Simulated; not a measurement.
Entries from a set of simulations; values are calculated unless marked as measured.

```json
{"subject": "A hypothetical structure for Cd2InAgTe2S2", "lattice_ang": [[7.9637, -2.1583, -0.0642], [7.9637, 2.1583, -0.0642], [-3.381, 0.0, 6.7128]], "atoms": [["Te", 0.4421, 0.4421, 0.7851], ["Te", 0.9259, 0.9259, 0.2498], ["In", 0.2442, 0.2442, 0.5949], ["Cd", 0.0097, 0.0097, 0.6546], ["Cd", 0.5208, 0.5208, 0.2081], ["Ag", 0.73, 0.73, 0.0497], ["S", 0.6993, 0.6993, 0.3745], ["S", 0.1859, 0.1859, 0.8499]], "method": "DFT, PBEsol, plane-wave PAW, files of the set soft_1, scalar-relativistic, no spin, cell and ions relaxed at zero pressure; PAW set soft_1", "program": "unnamed code", "settings": "cutoff 420 eV, 7×7×4 k-mesh, Fermi-Dirac occupations, smearing width 0.05 eV, PAW set soft 1", "cost": "1 run, 3 min in all on 4 threads of Arm Neoverse V1, shared host (the runs of this entry)", "notes": "Spin-orbit coupling is left out, which can matter for elements this heavy. The runs have no spin, and magnetism wasn’t tested.", "results": {"space_group_relaxed": "Cm", "conventional_cell": "a = 15.928, b = 4.317, c = 7.516 Å; α = 90.0°, β = 117.2°, γ = 90.0°", "volume_per_atom": "28.73 Å³ (guess 28.09)"}}
```

[Logs are printed without paths, hosts, clocks, repeated set-up lines and the standing remarks that a program may print on its own settings, such as how far it seeks lower states.]

[Hosts, paths, dates, database ids (printed as entryN), source tags and the programs' standing remarks are cut or masked in the printed files.]
